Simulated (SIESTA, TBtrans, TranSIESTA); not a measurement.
# Green-function transport: K chain with an S atom bridging one bond, part 3 of 4

How does K chain with an S atom bridging one bond carry current as the voltage rises? The current runs along the third cell vector; the first and last atoms are layers of the leads.

SIESTA 5.4.2, TranSIESTA 5.4.2 and TBtrans 5.4.2; PBE, numerical atomic orbitals (DZP), PseudoDojo norm-conserving files converted to PSML; Green functions with half-infinite leads (the session's first sound run).

So far, conductance (G₀): step 4 (T(E) at 0 V, case first run) 0.0249. Also open channels of the lead: step 4 1.000.

### Step 6. Transmission and current under bias, bias 0.2 V

This step: PBE, numerical atomic orbitals (DZP), PseudoDojo norm-conserving files converted to PSML; open system by non-equilibrium Green functions (TBtrans 5.4.2).

The transmission is formed anew from the Hamiltonian under bias, and the current is its integral weighted by the difference of the leads' Fermi functions.

The input, TBT.fdf:

```
TS.Voltage 0.2 eV
%block TBT.k
  1 0 0 0.0
  0 1 0 0.0
  0 0 1 0.0
%endblock TBT.k
%block TBT.Contour.line
  from -2.0125 eV to 2.0125 eV
  delta 0.025 eV
  method mid-rule
%endblock TBT.Contour.line
TBT.T.Bulk true
TBT.DOS.Gf true
TBT.T.Eig 3
TBT.Elecs.Eta 0.0001 eV
TBT.DOS.A true
TBT.Current.Orb true
%include DEV.fdf
```

Run with:

```sh
$ OMP_NUM_THREADS=1 mpirun -n 2 tbtrans TBT.fdf > main.tbt0.2.out
```

The log of the run:

```text
[set-up: chosen lines alone; mixer, timer, moment and ruler lines and repeats of a warning are left out throughout]
                           *  WELCOME TO TBtrans  *
reinit: Reading from file TBT.fdf
reinit: System Label: DEV
tbt: Number of transport k-points = 1
tbt: Electronic temperature (reference)             =  300.0000 K
tbt: Voltage                                        =    0.2000 Volts
tbt:           >> Electrodes <<
tbt: >> Left
tbt:   Chemical shift                               =    0.100000 eV
tbt:   Electronic temperature                       =  300.000000 K
tbt:   Electrode self-energy imaginary Eta          =  0.1000E-03 eV
tbt: >> Right
tbt:   Chemical shift                               =   -0.100000 eV
tbt:   Electronic temperature                       =  300.000000 K
tbt:   Electrode self-energy imaginary Eta          =  0.1000E-03 eV
ts:              >> TBtrans contour <<
 Left principal cell is perfect!
 Right principal cell is perfect!
Region (5): [A]-device
  [ 3 -- 7 ]
  [ 1 -- 2 ]
  [ 3 -- 4 ]
  [ 8 -- 9 ]
  [ 6 -- 7 ]
Region (3): [TRI] device region
tbt: [memory] sum of electrode and sparse: 208.988 kB
tbt: Estimated file size of DEV.TBT.nc: 1.741 MB
[...]
Currents (ensure entire Fermi function window):
Left -> Right, V [V] / I [A]: 0.200000     V / 0.198704E-06 A
Left -> Right, V [V] / P [W]: 0.200000     V / -.154125E-07 W
```

The job ended after 0.72 s (2 MPI ranks of Arm Neoverse V1, shared host; peak memory 0.19 GiB).

This step gave:

```
transmission at the Fermi level : 0.02599
current                         : 3.97e-7 A, both spins
```

One spin; bias 0.2 V; set to 0 where a lead has no channel. Table of transmission by energy, zero at the mean Fermi level:

```csv
energy (eV),transmission
-2.000,0
-1.800,0
-1.600,0
-1.400,0
-1.200,0
-1.000,0
-0.800,0
-0.600,0
-0.525,0.888
-0.400,0.0451
-0.200,0.00412
0.000,0.0260
0.200,0.0443
0.400,0.0602
0.600,0.0812
0.800,0.115
1.000,0.167
1.200,0.230
1.325,0.250
1.400,0.234
1.600,4.0e-4
1.800,0.00876
1.900,0.541
2.000,0.265
```

The current is 0.397 μA for both spins, so I/V is 0.0256 G0. TBtrans prints one spin, half of that. By hand: Landauer's sum over the window from -0.1 to 0.1 eV: T at five even points is 0.0148, 0.0205, 0.0260, 0.0311, 0.0358, Simpson's rule gives a mean of 0.0258, and I ≈ 77.48 µS × 0.0258 × 0.2 V = 0.399 μA, with sharp Fermi edges.

### Step 7. Self-consistent junction under bias, bias 0.4 V

This step: PBE, numerical atomic orbitals (DZP), PseudoDojo norm-conserving files converted to PSML; open system by non-equilibrium Green functions (TranSIESTA 5.4.2).

The bias moves on to 0.4 V from the last converged density.

The input, DEV.fdf:

```
SystemLabel DEV
NumberOfAtoms 9
NumberOfSpecies 2
%block ChemicalSpeciesLabel
  1 19 K
  2 16 S
%endblock ChemicalSpeciesLabel
LatticeConstant 1.0 Ang
%block LatticeVectors
  9.000000 0.000000 0.000000
  0.000000 9.000000 0.000000
  0.000000 0.000000 33.000000
%endblock LatticeVectors
AtomicCoordinatesFormat Ang
%block AtomicCoordinatesAndAtomicSpecies
  4.500000 4.500000 2.050000 1
  4.500000 4.500000 6.150000 1
  4.500000 4.500000 10.250000 1
  4.500000 4.500000 14.350000 1
  6.433611 4.500000 16.500000 2
  4.500000 4.500000 18.650000 1
  4.500000 4.500000 22.750000 1
  4.500000 4.500000 26.850000 1
  4.500000 4.500000 30.950000 1
%endblock AtomicCoordinatesAndAtomicSpecies
XC.Functional GGA
XC.Authors PBE
PAO.BasisSize DZP
PAO.EnergyShift 0.01 Ry
PAO.SplitNorm 0.15
Mesh.Cutoff 300 Ry
ElectronicTemperature 300 K
Spin non-polarized
MaxSCFIterations 120
SCF.MustConverge true
SCF.DM.Tolerance 0.002
SCF.H.Tolerance 0.03 eV
TS.SCF.DM.Tolerance 0.0001
TS.SCF.H.Tolerance 3.675e-04 Ry
SCF.Mixer.Method Pulay
SCF.Mixer.Weight 0.1
SCF.Mixer.History 4
WriteMullikenPop 1
%block kgrid.MonkhorstPack
  1 0 0 0.0
  0 1 0 0.0
  0 0 5 0.0
%endblock kgrid.MonkhorstPack
%block TS.Elecs
  Left
  Right
%endblock TS.Elecs
%block TS.Elec.Left
  HS ELEC.TSHS
  DM-init bulk
  chemical-potential Left
  semi-inf-direction -A3
  electrode-position 1
  bulk true
  Eta 0.0001 eV
  Out-of-core true
  tbt.Out-of-core false
%endblock TS.Elec.Left
%block TS.Elec.Right
  HS ELEC.TSHS
  DM-init bulk
  chemical-potential Right
  semi-inf-direction +A3
  electrode-position end -1
  bulk true
  Eta 0.0001 eV
  Out-of-core true
  tbt.Out-of-core false
%endblock TS.Elec.Right
%block TS.ChemPots
  Left
  Right
%endblock TS.ChemPots
%block TS.ChemPot.Left
  mu V/2
  contour.eq
    begin
      C-Left
      T-Left
    end
%endblock TS.ChemPot.Left
%block TS.Contour.C-Left
  part circle
  from -60.0 eV + V/2 to -10 kT + V/2
  points 40
  method g-legendre
%endblock TS.Contour.C-Left
%block TS.Contour.T-Left
  part tail
  from prev to inf
  points 10
  method g-fermi
%endblock TS.Contour.T-Left
%block TS.ChemPot.Right
  mu -V/2
  contour.eq
    begin
      C-Right
      T-Right
    end
%endblock TS.ChemPot.Right
%block TS.Contour.C-Right
  part circle
  from -60.0 eV - V/2 to -10 kT - V/2
  points 40
  method g-legendre
%endblock TS.Contour.C-Right
%block TS.Contour.T-Right
  part tail
  from prev to inf
  points 10
  method g-fermi
%endblock TS.Contour.T-Right
TS.Elecs.Neglect.Principal true
TS.Contours.Eq.Pole 2.5 eV
%block TS.Contours.nEq
  neq
%endblock TS.Contours.nEq
%block TS.Contour.nEq.neq
  part line
  from -|V|/2 - 5 kT to |V|/2 + 5 kT
  delta 0.02 eV
  method mid-rule
%endblock TS.Contour.nEq.neq
SaveElectrostaticPotential true
DM.UseSaveDM true
SolutionMethod transiesta
TS.Voltage 0.4 eV
TS.SCF.dQ.Converge false
TS.Contours.nEq.Eta 0.005 eV
```

Run with:

```sh
$ OMP_NUM_THREADS=1 mpirun -n 2 siesta DEV.fdf > main.scf0.4.out
```

The log of the run:

```text
[...]
initatomlists: Number of atoms, orbitals, and projectors:      9    85   162
siesta: k-grid: Number of k-points = 3
ts: Voltage                                         =    0.4000 Volts
Attempting to read DM, EDM from TSDE file... Succeeded...
InitMesh: MESH = 96 x 96 x 360 = 3317760
[...]
iscf     Eharris(eV)        E_KS(eV)     FreeEng(eV)     dDmax    Ef(eV) dHmax(eV)
[...]
ts-scf:   17    -8408.785456    -8408.785497    -8408.785497  0.000303 -2.336035  0.005547
ts-q:    41.697    17.729     0.297    17.729     0.310  0.336E-01
[...]
ts-q:    41.697    17.729     0.297    17.729     0.310  0.335E-01
ts-scf:   20    -8408.786461    -8408.786435    -8408.786435  0.000083 -2.336035  0.001411
[...]
SCF Convergence by DM+H criterion
max |DM_out - DM_in|         :     0.0000834739
max |H_out - H_in|      (eV) :     0.0014111354
     Q(TS) - Q(dev)          :     0.0335265110
SCF cycle converged after 20 iterations
Total charge                  [Q]  :     78.03353
Excess charge                [dQ]  :  3.35265E-02
siesta:         Total =   -6831.868877
siesta:         Fermi =      -2.336035
dhscf: Vacuum level (max, mean) =    1.299808    0.157452 eV
Job completed
```

Wall time 51 s (2 MPI ranks); peak memory 0.87 GiB.

Electrostatic, mean over the points within 1.5 Å of the atoms' projections. The potential energy less that at 0 V, bias 0.4 V by z:

```csv
z (Å),"potential energy less that at 0 V, bias 0.4 V (eV)"
0,0.200
2,0.198
4,0.196
6,0.193
8,0.194
10,0.216
12,0.209
14,0.122
16,0.0984
18,0.0255
20,-0.106
22,-0.256
24,-0.236
26,-0.186
28,-0.192
30,-0.197
32,-0.200
```

The open region is not held to a fixed charge; it ends 0.034 electron over neutrality, which can shift levels.

### Step 8. Transmission and current under bias, bias 0.4 V

This step: PBE, numerical atomic orbitals (DZP), PseudoDojo norm-conserving files converted to PSML; open system by non-equilibrium Green functions (TBtrans 5.4.2).

Edit TBT.fdf of step 6 so:

```diff
@@ -1,2 +1,2 @@
-TS.Voltage 0.2 eV
+TS.Voltage 0.4 eV
 %block TBT.k
```

Run with:

```sh
$ OMP_NUM_THREADS=1 mpirun -n 2 tbtrans TBT.fdf > main.tbt0.4.out
```

The log of the run:

```text
[set-up: chosen lines alone; mixer, timer, moment and ruler lines and repeats of a warning are left out throughout]
                           *  WELCOME TO TBtrans  *
reinit: Reading from file TBT.fdf
reinit: System Label: DEV
tbt: Number of transport k-points = 1
tbt: Electronic temperature (reference)             =  300.0000 K
tbt: Voltage                                        =    0.4000 Volts
tbt:           >> Electrodes <<
tbt: >> Left
tbt:   Chemical shift                               =    0.200000 eV
tbt:   Electronic temperature                       =  300.000000 K
[...]
tbt:   Chemical shift                               =   -0.200000 eV
tbt:   Electronic temperature                       =  300.000000 K
tbt:   Electrode self-energy imaginary Eta          =  0.1000E-03 eV
ts:              >> TBtrans contour <<
 Left principal cell is perfect!
 Right principal cell is perfect!
Region (5): [A]-device
  [ 3 -- 7 ]
  [ 1 -- 2 ]
  [ 3 -- 4 ]
  [ 8 -- 9 ]
  [ 6 -- 7 ]
Region (3): [TRI] device region
tbt: [memory] sum of electrode and sparse: 208.988 kB
tbt: Estimated file size of DEV.TBT.nc: 1.741 MB
[...]
Currents (ensure entire Fermi function window):
Left -> Right, V [V] / I [A]: 0.400000     V / 0.303764E-06 A
Left -> Right, V [V] / P [W]: 0.400000     V / -.379256E-07 W
```

Elapsed: 0.73 s, on 2 MPI ranks; peak memory 0.2 GiB.

One spin; bias 0.4 V; set to 0 where a lead has no channel. Table of transmission by energy, zero at the mean Fermi level:

energy (eV), transmission and a bar:
```
   -2.000      0.000 
   -1.900      0.000 
   -1.800      0.000 
   -1.700      0.000 
   -1.600      0.000 
   -1.500      0.000 
   -1.400      0.000 
   -1.300      0.000 
   -1.200      0.000 
   -1.100      0.000 
   -1.000      0.000 
   -0.900      0.000 
   -0.800      0.000 
   -0.700      0.000 
   -0.600      0.000 
   -0.500      0.000 
   -0.425      0.813 ##############################
   -0.400      0.425 ################
   -0.300      0.018 #
   -0.200      0.000 
   -0.100      0.009 
    0.000      0.020 #
    0.100      0.030 #
    0.200      0.039 #
    0.300      0.047 ##
    0.400      0.055 ##
    0.500      0.064 ##
    0.600      0.075 ###
    0.700      0.089 ###
    0.800      0.106 ####
    0.900      0.127 #####
    1.000      0.152 ######
    1.100      0.178 #######
    1.200      0.199 #######
    1.250      0.202 #######
    1.300      0.196 #######
    1.400      0.097 ####
    1.500      0.000 
    1.600      0.003 
    1.700      0.023 #
    1.800      0.058 ##
    1.900      0.032 #
    2.000      0.131 #####
```

The current is 0.608 μA for both spins, so I/V is 0.0196 G0. TBtrans prints one spin, half of that. By hand: Landauer's sum over the window from -0.2 to 0.2 eV: T at five even points is 3.7e-4, 0.00879, 0.0196, 0.0298, 0.0387, Simpson's rule gives a mean of 0.0194, and I ≈ 77.48 µS × 0.0194 × 0.4 V = 0.601 μA, with sharp Fermi edges.

### Step 9. The open system under bias, bias 0.6 V

This step: PBE, numerical atomic orbitals (DZP), PseudoDojo norm-conserving files converted to PSML; open system by non-equilibrium Green functions (TranSIESTA 5.4.2).

The bias moves on to 0.6 V from the last converged density.

Edit DEV.fdf of step 7 so:

```diff
@@ -132,3 +132,3 @@
 SolutionMethod transiesta
-TS.Voltage 0.4 eV
+TS.Voltage 0.6 eV
 TS.SCF.dQ.Converge false
```

Run with:

```sh
$ OMP_NUM_THREADS=1 mpirun -n 2 siesta DEV.fdf > main.scf0.6.out
```

The log of the run:

```text
[...]
initatomlists: Number of atoms, orbitals, and projectors:      9    85   162
siesta: k-grid: Number of k-points = 3
ts: Voltage                                         =    0.6000 Volts
Attempting to read DM, EDM from TSDE file... Succeeded...
InitMesh: MESH = 96 x 96 x 360 = 3317760
[...]
iscf     Eharris(eV)        E_KS(eV)     FreeEng(eV)     dDmax    Ef(eV) dHmax(eV)
[...]
ts-scf:   14    -8408.758519    -8408.759327    -8408.759327  0.000149 -2.336035  0.002568
ts-q:    41.700    17.729     0.292    17.729     0.311  0.324E-01
[...]
ts-q:    41.700    17.729     0.292    17.729     0.311  0.323E-01
ts-scf:   17    -8408.757642    -8408.757495    -8408.757495  0.000017 -2.336035  0.000490
[...]
SCF Convergence by DM+H criterion
max |DM_out - DM_in|         :     0.0000165022
max |H_out - H_in|      (eV) :     0.0004898460
     Q(TS) - Q(dev)          :     0.0322710536
SCF cycle converged after 17 iterations
Total charge                  [Q]  :     78.03227
Excess charge                [dQ]  :  3.22711E-02
siesta:         Total =   -6831.839937
siesta:         Fermi =      -2.336035
dhscf: Vacuum level (max, mean) =    1.296325    0.159246 eV
Job completed
```

It took 45 s on 2 MPI ranks; peak memory 0.87 GiB.

Electrostatic, mean over the points within 1.5 Å of the atoms' projections. The potential energy less that at 0 V, bias 0.6 V by z:

```csv
z (Å),"potential energy less that at 0 V, bias 0.6 V (eV)"
0,0.300
2,0.296
4,0.292
6,0.287
8,0.286
10,0.332
12,0.323
14,0.162
16,0.0768
18,-0.00884
20,-0.165
22,-0.365
24,-0.352
26,-0.284
28,-0.291
30,-0.296
32,-0.300
```

The open region is not held to a fixed charge; it ends 0.032 electron over neutrality, which can shift levels.

### Step 10. Transmission and current under bias, bias 0.6 V

This step: PBE, numerical atomic orbitals (DZP), PseudoDojo norm-conserving files converted to PSML; open system by non-equilibrium Green functions (TBtrans 5.4.2).

Edit TBT.fdf of step 8 so:

```diff
@@ -1,2 +1,2 @@
-TS.Voltage 0.4 eV
+TS.Voltage 0.6 eV
 %block TBT.k
```

Run with:

```sh
$ OMP_NUM_THREADS=1 mpirun -n 2 tbtrans TBT.fdf > main.tbt0.6.out
```

The log of the run:

```text
[set-up: chosen lines alone; mixer, timer, moment and ruler lines and repeats of a warning are left out throughout]
                           *  WELCOME TO TBtrans  *
reinit: Reading from file TBT.fdf
reinit: System Label: DEV
tbt: Number of transport k-points = 1
tbt: Electronic temperature (reference)             =  300.0000 K
tbt: Voltage                                        =    0.6000 Volts
tbt:           >> Electrodes <<
tbt: >> Left
tbt:   Chemical shift                               =    0.300000 eV
tbt:   Electronic temperature                       =  300.000000 K
[...]
tbt:   Chemical shift                               =   -0.300000 eV
tbt:   Electronic temperature                       =  300.000000 K
tbt:   Electrode self-energy imaginary Eta          =  0.1000E-03 eV
ts:              >> TBtrans contour <<
 Left principal cell is perfect!
 Right principal cell is perfect!
Region (5): [A]-device
  [ 3 -- 7 ]
  [ 1 -- 2 ]
  [ 3 -- 4 ]
  [ 8 -- 9 ]
  [ 6 -- 7 ]
Region (3): [TRI] device region
tbt: [memory] sum of electrode and sparse: 208.988 kB
tbt: Estimated file size of DEV.TBT.nc: 1.741 MB
[...]
Currents (ensure entire Fermi function window):
Left -> Right, V [V] / I [A]: 0.600000     V / 0.509279E-06 A
Left -> Right, V [V] / P [W]: 0.600000     V / -.861796E-07 W
```

It took 0.84 s on 2 MPI ranks; peak memory 0.2 GiB.

One spin; bias 0.6 V; set to 0 where a lead has no channel. The transmission by energy, zero at the mean Fermi level:

```csv
energy (eV),transmission
-2.000,0
-1.900,0
-1.800,0
-1.700,0
-1.600,0
-1.500,0
-1.400,0
-1.300,0
-1.200,0
-1.100,0
-1.000,0
-0.900,0
-0.800,0
-0.700,0
-0.600,0
-0.500,0
-0.400,0
-0.300,0.00111
-0.200,0.00264
-0.100,0.0110
0.000,0.0209
0.100,0.0309
0.200,0.0406
0.300,0.0500
0.400,0.0594
0.500,0.0697
0.600,0.0815
0.700,0.0958
0.800,0.113
0.900,0.133
1.000,0.155
1.100,0.173
1.150,0.177
1.200,0.173
1.300,0.0876
1.400,0.00107
1.500,6.9e-4
1.600,0.0149
1.700,0.103
1.775,0.731
1.800,0.698
1.900,0.340
2.000,0.0391
```

The current is 1.02 μA for both spins, so I/V is 0.0219 G0. TBtrans prints one spin, half of that. By hand: Landauer's sum over the window from -0.3 to 0.3 eV: T at five even points is 0.00111, 0.00651, 0.0209, 0.0358, 0.0500, Simpson's rule gives a mean of 0.0218, and I ≈ 77.48 µS × 0.0218 × 0.6 V = 1.01 μA, with sharp Fermi edges.

### Step 11. Transmission and current under bias, bias 0.8 V

The self-consistent run for this step, of the same form as before, is left out; it ended after 20 cycles with 0.030 electron out of balance.

Edit TBT.fdf of step 10 so:

```diff
@@ -1,2 +1,2 @@
-TS.Voltage 0.6 eV
+TS.Voltage 0.8 eV
 %block TBT.k
```

Run with:

```sh
$ OMP_NUM_THREADS=1 mpirun -n 2 tbtrans TBT.fdf > main.tbt0.8.out
```

The log of the run:

```text
[set-up: chosen lines alone; mixer, timer, moment and ruler lines and repeats of a warning are left out throughout]
                           *  WELCOME TO TBtrans  *
reinit: Reading from file TBT.fdf
reinit: System Label: DEV
tbt: Number of transport k-points = 1
tbt: Electronic temperature (reference)             =  300.0000 K
tbt: Voltage                                        =    0.8000 Volts
tbt:           >> Electrodes <<
tbt: >> Left
tbt:   Chemical shift                               =    0.400000 eV
tbt:   Electronic temperature                       =  300.000000 K
[...]
tbt:   Chemical shift                               =   -0.400000 eV
tbt:   Electronic temperature                       =  300.000000 K
tbt:   Electrode self-energy imaginary Eta          =  0.1000E-03 eV
ts:              >> TBtrans contour <<
 Left principal cell is perfect!
 Right principal cell is perfect!
Region (5): [A]-device
  [ 3 -- 7 ]
  [ 1 -- 2 ]
  [ 3 -- 4 ]
  [ 8 -- 9 ]
  [ 6 -- 7 ]
Region (3): [TRI] device region
tbt: [memory] sum of electrode and sparse: 208.988 kB
tbt: Estimated file size of DEV.TBT.nc: 1.741 MB
[...]
Currents (ensure entire Fermi function window):
Left -> Right, V [V] / I [A]: 0.800000     V / 0.792049E-06 A
Left -> Right, V [V] / P [W]: 0.800000     V / -.158750E-06 W
```

It took 0.75 s on 2 MPI ranks; peak memory 0.2 GiB.

One spin; bias 0.8 V; set to 0 where a lead has no channel. Transmission against energy, zero at the mean Fermi level:

```csv
energy (eV),transmission
-2.000,0
-1.800,0
-1.600,0
-1.400,0
-1.200,0
-1.000,0
-0.800,0
-0.600,0
-0.400,0
-0.200,0.00421
0.000,0.0217
0.200,0.0440
0.400,0.0681
0.600,0.0950
0.800,0.129
1.000,0.163
1.050,0.166
1.200,0.0815
1.400,2.7e-4
1.600,0.0957
1.675,0.796
1.800,0.737
2.000,0.335
```

The current is 1.58 μA for both spins, so I/V is 0.0256 G0. TBtrans prints one spin, half of that. By hand: Landauer's sum over the window from -0.4 to 0.4 eV: T at five even points is 0, 0.00421, 0.0217, 0.0440, 0.0681, Simpson's rule gives a mean of 0.0254, and I ≈ 77.48 µS × 0.0254 × 0.8 V = 1.57 μA, with sharp Fermi edges.

### Step 12. Self-consistent junction under bias, bias 1 V

This step: PBE, numerical atomic orbitals (DZP), PseudoDojo norm-conserving files converted to PSML; open system by non-equilibrium Green functions (TranSIESTA 5.4.2).

The bias moves on to 1 V from the last converged density.

Edit DEV.fdf of step 9 so:

```diff
@@ -132,3 +132,3 @@
 SolutionMethod transiesta
-TS.Voltage 0.6 eV
+TS.Voltage 1.0 eV
 TS.SCF.dQ.Converge false
```

Run with:

```sh
$ OMP_NUM_THREADS=1 mpirun -n 2 siesta DEV.fdf > main.scf1.out
```

The log of the run:

```text
[...]
initatomlists: Number of atoms, orbitals, and projectors:      9    85   162
siesta: k-grid: Number of k-points = 3
ts: Voltage                                         =    1.0000 Volts
Attempting to read DM, EDM from TSDE file... Succeeded...
InitMesh: MESH = 96 x 96 x 360 = 3317760
[...]
iscf     Eharris(eV)        E_KS(eV)     FreeEng(eV)     dDmax    Ef(eV) dHmax(eV)
[...]
ts-scf:   51    -8408.699555    -8408.701448    -8408.701448  0.000415 -2.336035  0.005837
ts-q:    41.674    17.729     0.198    17.729     0.299 -0.995E-01
[...]
ts-q:    41.674    17.729     0.198    17.729     0.299 -0.988E-01
ts-scf:   54    -8408.703060    -8408.703614    -8408.703614  0.000048 -2.336035  0.000265
[...]
SCF Convergence by DM+H criterion
max |DM_out - DM_in|         :     0.0000479460
max |H_out - H_in|      (eV) :     0.0002646305
     Q(TS) - Q(dev)          :    -0.0987832183
SCF cycle converged after 54 iterations
Total charge                  [Q]  :     77.90122
Excess charge                [dQ]  : -9.87832E-02
siesta:         Total =   -6831.786055
siesta:         Fermi =      -2.336035
dhscf: Vacuum level (max, mean) =    0.950322   -0.050983 eV
Job completed
```

It took 2 min on 2 MPI ranks; peak memory 0.87 GiB.

Electrostatic, mean over the points within 1.5 Å of the atoms' projections. The potential energy less that at 0 V, bias 1 V by z:

```csv
z (Å),"potential energy less that at 0 V, bias 1 V (eV)"
0,0.500
2,0.409
4,0.290
6,0.183
8,-0.311
10,-0.614
12,0.0152
14,0.0462
16,-0.311
18,-0.480
20,-0.477
22,-0.521
24,-0.538
26,-0.483
28,-0.432
30,-0.431
32,-0.469
```

The open region is not held to a fixed charge; it ends 0.099 electron under neutrality, which can shift levels. The potential in the middle of the channel lies nearer to the level of the second (high z) lead than halfway; the runs don't show the cause. The potential overshoots the leads' levels inside the junction.

(Part 3 of 4 ends here.)

[Logs are printed without paths, hosts, clocks, repeated set-up lines and the standing remarks that a program may print on its own settings, such as how far it seeks lower states.]

[Hosts, paths, dates, database ids (printed as entryN), source tags and the programs' standing remarks are cut or masked in the printed files.]

[The hand estimate by Mott's formula is printed only where it lies within 25 % of the full integral.]
